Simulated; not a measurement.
## Optical response of CdSe (Cadmoselite)

Aim: the dielectric function of CdSe (Cadmoselite), and the optical constants that follow from it. The cell comes from an older database entry, whose edges can differ from later determinations, mostly by under a per cent.

Main program and level: unnamed code; DFT, PBE, plane-wave PAW, default files, scalar-relativistic, independent-particle optical response without local fields.

The database entry behind the starting cell differs from later determinations by our own check (inner coordinate of an old entry), so it need not match the best structure at ambient conditions.

## Step 1: Set-up

Symmetry: P6_3mc, No. 186, hexagonal system. The conventional cell has a = 4.300 Å, b = 4.300 Å, c = 7.020 Å, α = 90.00°, β = 90.00°, γ = 120.00°. Nearest to Cd lie 4 Se at 2.61 to 2.70 Å. Nearest to Se lie 4 Cd at 2.61 to 2.70 Å. Farther neighbours and most contacts between anions are not listed.

## Step 2: Ground state and bands

The self-consistent density comes first; it also tells whether there is a gap, which decides the occupations and the need for a Drude term.

This step: DFT, PBE, plane-wave PAW, default files, scalar-relativistic, ground state.

Input file input.yaml:

```yaml
crystal:
  lattice:
    - [4.3, 0.0, 0.0]
    - [-2.15, 3.7239092363, 0.0]
    - [0.0, 0.0, 7.02]
  atoms:
    - { symbol: Cd, position: [0.6666666667, 0.3333333333, 0.5] }
    - { symbol: Cd, position: [0.3333333333, 0.6666666667, 0.0] }
    - { symbol: Se, position: [0.6666666667, 0.3333333333, 0.885] }
    - { symbol: Se, position: [0.3333333333, 0.6666666667, 0.385] }
kpoints:
  mp_grid: { grid: [6, 6, 3] }
  band_path:
    path:
      - [[0.0, 0.0, 0.0], [0.5, 0.0, 0.0], [0.33333333, 0.33333333, 0.0], [0.0, 0.0, 0.0], [0.0, 0.0, 0.5], [0.5, 0.0, 0.5], [0.33333333, 0.33333333, 0.5], [0.0, 0.0, 0.5]]
      - [[0.5, 0.0, 0.5], [0.5, 0.0, 0.0]]
      - [[0.33333333, 0.33333333, 0.0], [0.33333333, 0.33333333, 0.5]]
    npoints: 6
scf:
  occupations: { method: fermi_dirac, width: 0.05 }
  n_extra_bands: 8
hamiltonian:
  xc: pbe
  pseudopotentials: { kind: paw }
output:
  forces: true
  stress: true
  populations: true
  write_bands: true
  write_density: true
  write_potential: true
  elf: true
  volumetric_format: npy
```

The run is started by

```sh
$ dft run input.yaml --threads 4 --pin off --max-ram 8192MiB --backend cpu --events-out ev --progress --plain --runs-dir out
```

Numbers of over 12 decimals in the logs are rounded to 6 here.

Log:

```text
scf.n_extra_bands = 8 over 36 filled bands (N_el = 72.0): the run solves 44 bands
Engine: dft, aarch64-unknown-linux-gnu
Pseudopotentials: kind: paw
Pseudopotential: Cd, paw, valence charge 20, recommended cutoff 420 eV (normal), Cd.paw
Pseudopotential: Se, paw, valence charge 16, recommended cutoff 420 eV (normal), Se.paw
Functional definition: PBE
  parameter kappa = 0.804
  parameter beta = 0.066725
  exchange = pbe_x(kappa = kappa, mu = beta*pi^2/3)
  correlation = pbe_c(beta = beta)
Crystal: 4 atoms, lattice volume = 112.410 Å³
Basis set: ecut = 420 eV, 2189 PW (Γ), exchange–correlation on 60×60×96 points (8 copies of the dense FFT grid, shifted against one another)
Bands: 44, of which v1, the nominal top of the filled ones, is band 36 counted from 1 (35 counted from 0)
Symmetry: 12 space group operations
Space group: P63mc (ITA 186), of the structure as read, at distance tolerance 4.8e-5 Å
k-points: 14 of 108 (time reversal used)
Non-local potential: Cd, projectors of the file, l = 0: 3, l = 1: 2, l = 2: 2, l = 3: 1
Non-local potential: Se, projectors of the file, l = 0: 2, l = 1: 2, l = 2: 3, l = 3: 1
PAW form: soft (Blöchl's): semilocal exchange-correlation on the pseudo side does not see the compensation charge
PAW one-centre angular grid: Cd, 590 points (default); XC on 64 Gauss nodes
PAW one-centre angular grid: Se, 590 points (default); XC on 64 Gauss nodes
Initial density: superposition of atomic densities (neutral atoms: chi_scale 0, normalization atom), corrected by the library's trained network
Initial wavefunctions: pseudopotential atomic-orbital guess
Functional: x = pbe(κ = 0.804, μ = 0.219515), c = pbe(β = 0.066725)
SCF iter   1: F=—  HF=-27449.504161 eV  |F-HF|=—  |Δ(HF+E_count)|=         —  Δρ=8.09e-4  dr2=1.41e-3  ethr=1.77e-3  ⟨swp⟩=6.5  Hψ=2276  notcnv=0  defer=10
preconditioner: auto → Resta (q_TF=auto, 2.533 Å⁻¹)  ε∞=4.0  [insulator: Δε(μ)=0.690 eV  Ē_g=12.153 eV  σ=0.050 eV  W_gap=1.00  n_scr=34 (ndim 8)  ℏωp=21.0 eV  f_vac=0.201  D(μ)=0.00/eV (n_scr^D=0)  ε∞_Penn≈4.0]
SCF iter   2: F=—  HF=-27449.505413 eV  |F-HF|=—  |Δ(HF+E_count)|=   1.25e-3  Δρ=4.75e-4  dr2=4.49e-4  ethr=1.96e-6  ⟨swp⟩=2.1  Hψ=981  notcnv=0  defer=18
SCF iter   3: F=—  HF=-27449.505459 eV  |F-HF|=—  |Δ(HF+E_count)|=   4.60e-5  Δρ=2.26e-4  dr2=3.98e-5  ethr=6.23e-7  ⟨swp⟩=2.0  Hψ=826  notcnv=0  defer=18
SCF iter   4: F=—  HF=-27449.505542 eV  |F-HF|=—  |Δ(HF+E_count)|=   8.24e-5  Δρ=9.53e-5  dr2=1.05e-5  ethr=5.53e-8  ⟨swp⟩=2.1  Hψ=1048  notcnv=0  defer=18
SCF iter   5: F=—  HF=-27449.505554 eV  |F-HF|=—  |Δ(HF+E_count)|=   1.28e-5  Δρ=3.28e-5  dr2=1.84e-6  ethr=1.46e-8  ⟨swp⟩=2.0  Hψ=777  notcnv=0  defer=18
SCF iter   6: F=-27449.505557 eV  HF=-27449.505556 eV  |F-HF|=1.71e-7  |Δ(HF+E_count)|=   2.07e-6  Δρ=8.91e-6  dr2=8.84e-8  ethr=1.39e-10  ⟨swp⟩=10.4  Hψ=4249  notcnv=0
SCF 1 converged in 6 iterations: F = -27449.505557 eV  dr2 = 8.84e-8
  greatest PAW one-centre occupation: 1.000 electrons in one spin orbital (limit 2), on the Cd atom at site 1 (counted from 0), in its partial waves of l = 0
NSCF: frozen V_eff on 57 k-points
SCF converged after 6 iterations
Free energy (F): -27449.505557 eV
Harris-Foulkes:  -27449.505556 eV  (|F-HF|=1.71e-7)
Internal energy: -27449.505533 eV  (E = F + TS)
E sigma→0 (E₀):  -27449.505545 eV
Entropy (-TS):   -0.000024 eV (-0.006 meV/atom)
Fermi energy:    7.858078 eV
--- Per-component energies (eV) ---
  E_band       = -1779.135366
  E_kinetic    = 1248.275668
  E_local      = -12776.582232  (includes V_loc(G=0)·N_el)
  E_nonlocal   = -1124.727579
  E_hartree    = 6078.180271
  E_xc         = -562.484417
  E_vxc        = -640.397656  (∫ρ·V_xc dr)
  E_paw        = -11989.163325  (= ΣΔE_a)
  E_vpaw       = -642.073397  (= ΣTr[D̂ρ^β])
  E_aug_tail   = -0.001150  (compensation charges beyond the density's cutoff)
  E_ewald      = -8323.002769
  E_smearing   = -0.000024  (= −TS)
  E_closure    = -0.000000  (closes the sum)
  Σ components = -27449.505557   (vs F -27449.505557, Δ=0.00e0)
--- Forces (eV/Å), atoms counted from 1 ---
  atom   1  Cd     0.00000000     0.00000000     0.28207720
  atom   2  Cd     0.00000000    -0.00000000     0.28207720
  atom   3  Se     0.00000000     0.00000000    -0.28208202
  atom   4  Se    -0.00000000    -0.00000000    -0.28208202
  max |Σ_I F_I| component: 9.62e-6 eV/Å
--- Stress (GPa, compression-positive) ---
        3.695313      -0.000000       0.000000
       -0.000000       3.695313       0.000000
        0.000000      -0.000000       1.668550
  P = ⅓ Tr σ = 3.0197 GPa (30.197 kbar)
--- Band table (eV; the first three rows and the last of 14) ---
  k-point 0: bands = [... 32 lower, 6.7631, 7.4680, 7.4790, 7.4790, 8.1808, 9.6006, 13.3666, 13.3666, ... 4 higher]
  k-point 1: bands = [... 32 lower, 6.9313, 6.9313, 7.2885, 7.2885, 9.5223, 9.7670, 13.0657, 13.5203, ... 4 higher]
  k-point 2: bands = [... 32 lower, 6.0594, 6.4301, 7.2633, 7.2808, 9.4962, 10.5869, 12.7616, 13.6864, ... 4 higher]
  k-point 13: bands = [... 32 lower, 4.6961, 5.3257, 6.2378, 6.2378, 11.5456, 11.5456, 12.6417, 13.7642, ... 4 higher]
--- Löwdin populations: 4 sites ---
  site symbol       q [e]
     0     Cd     18.7651
     1     Cd     18.7651
     2     Se     17.0435
     3     Se     17.0435
  spilling = 0.005316 (of n_electrons = 72.000000)
```

The job ended after 5.6 s (4 threads of Arm Neoverse V1, shared host; peak memory 0.5 GiB; 21 s of CPU time).

In the SCF lines HF is the Harris–Foulkes energy and dr2 the Hartree energy of the density residual, in eV; the loop may stop once dr2 is under the threshold and the program's other checks hold. Hψ counts applications of the Hamiltonian.

Read-outs, printed or worked out from the files:

```
free energy                  : -27449.5056 eV
Fermi energy                 : 7.858 eV
gap by band count            : 0.7018 eV
electrons                    : 72
symmetry operations          : 12
pressure                     : 3.020 GPa
volume                       : 112.4 Å³
gap on the path              : 0.7018 eV
least direct gap on the path : 0.7018 eV
```

There is a gap, 0.70 eV on the path, so no carriers' term is needed. The cell is left with a pressure of 3.0 GPa and forces up to 0.28 eV/Å, as it stands unrelaxed at this level.

The electronic bands at the labelled points (eV, zero at the Fermi level; v1 is the highest filled band, c1 the lowest empty one):

```
    point     v4     v3     v2     v1    c1    c2    c3    c4
        Γ  -1.09  -0.39  -0.38  -0.38  0.32  1.74  5.51  5.51
  halfway  -2.54  -1.72  -0.82  -0.81  2.24  3.07  4.83  5.52
        M  -2.94  -2.23  -1.61  -1.21  2.85  2.94  4.43  5.77
  halfway  -3.03  -2.52  -1.78  -1.69  3.56  3.88  4.29  5.76
        K  -3.44  -2.17  -2.17  -2.16  4.01  4.42  4.42  6.67
  halfway  -2.86  -2.07  -1.14  -0.94  2.68  3.70  4.77  5.15
        Γ  -1.09  -0.39  -0.38  -0.38  0.32  1.74  5.51  5.51
  halfway  -1.00  -1.00  -0.49  -0.49  1.35  1.85  5.32  5.59
        A  -0.75  -0.75  -0.75  -0.75  1.96  1.96  5.44  5.44
  halfway  -1.72  -1.72  -1.29  -1.29  3.02  3.02  4.59  4.59
        L  -1.76  -1.76  -1.67  -1.67  2.61  2.61  4.41  4.41
  halfway  -2.40  -2.40  -1.50  -1.50  3.13  3.13  4.87  4.87
        H  -2.86  -2.86  -1.43  -1.43  3.42  3.42  5.54  5.54
  halfway  -1.75  -1.75  -1.59  -1.59  3.39  3.39  4.59  4.59
        A  -0.75  -0.75  -0.75  -0.75  1.96  1.96  5.44  5.44
jump to L  -1.76  -1.76  -1.67  -1.67  2.61  2.61  4.41  4.41
  halfway  -2.47  -2.10  -1.44  -1.38  2.46  2.99  4.77  4.82
        M  -2.94  -2.23  -1.61  -1.21  2.85  2.94  4.43  5.77
jump to K  -3.44  -2.17  -2.17  -2.16  4.01  4.42  4.42  6.67
  halfway  -3.28  -2.38  -1.80  -1.80  3.95  3.95  4.47  6.01
        H  -2.86  -2.86  -1.43  -1.43  3.42  3.42  5.54  5.54
```

Valence density in the ac plane at fractional y = 0.333, with atoms of Cd and Se within 0.2 Å of it. It is the smooth field of the valence electrons, not physical close to the nuclei.

Ten steps, logarithmic in the rise over the least value, from '0' (0 e/Å³) to '9' (33 e/Å³), each cell a mean:
```
00000112465321
00000124798521
00000124898521
00000013576421
00000012343210
00000001121100
00000000111100
00000001122100
00000012454310
00000014787521
00000125898631
00000125788631
01111113566421
01110001232110
00000000010000
00000000000000
00000000000000
00000000000000
00000000000000
00000000000000
00000000111100
00000011222110
```
Atoms in or near the plane, at fractional coordinates: Cd at (0.67, 0.50), Se at (0.67, 0.88).

Electrostatic potential energy in the ac plane at fractional y = 0.333, with atoms of Cd and Se within 0.2 Å of it. With pseudopotentials it is smooth inside the atoms' cores, unlike the true potential.

Ten even steps from '0' (-18 eV) to '9' (12 eV), each cell a mean:
```
88888873232268
98888852465247
99999852566337
99999862344258
99999985222479
99999998766899
99999998878899
99999987656789
99999974211368
99999851000147
99999840000037
99999851000037
98888863100258
98889986434588
99999998878899
99999999999999
99999999999999
99999999999999
99999999999999
99899999999999
98888999888899
88888987434689
```
Atoms in or near the plane, at fractional coordinates: Cd at (0.67, 0.50), Se at (0.67, 0.88).

(Continued in part 2 of 2.)

[Logs are printed without paths, hosts, clocks, repeated set-up lines and the standing remarks that a program may print on its own settings, such as how far it seeks lower states.]

[Hosts, paths, dates, database ids (printed as entryN), source tags and the programs' standing remarks are cut or masked in the printed files.]
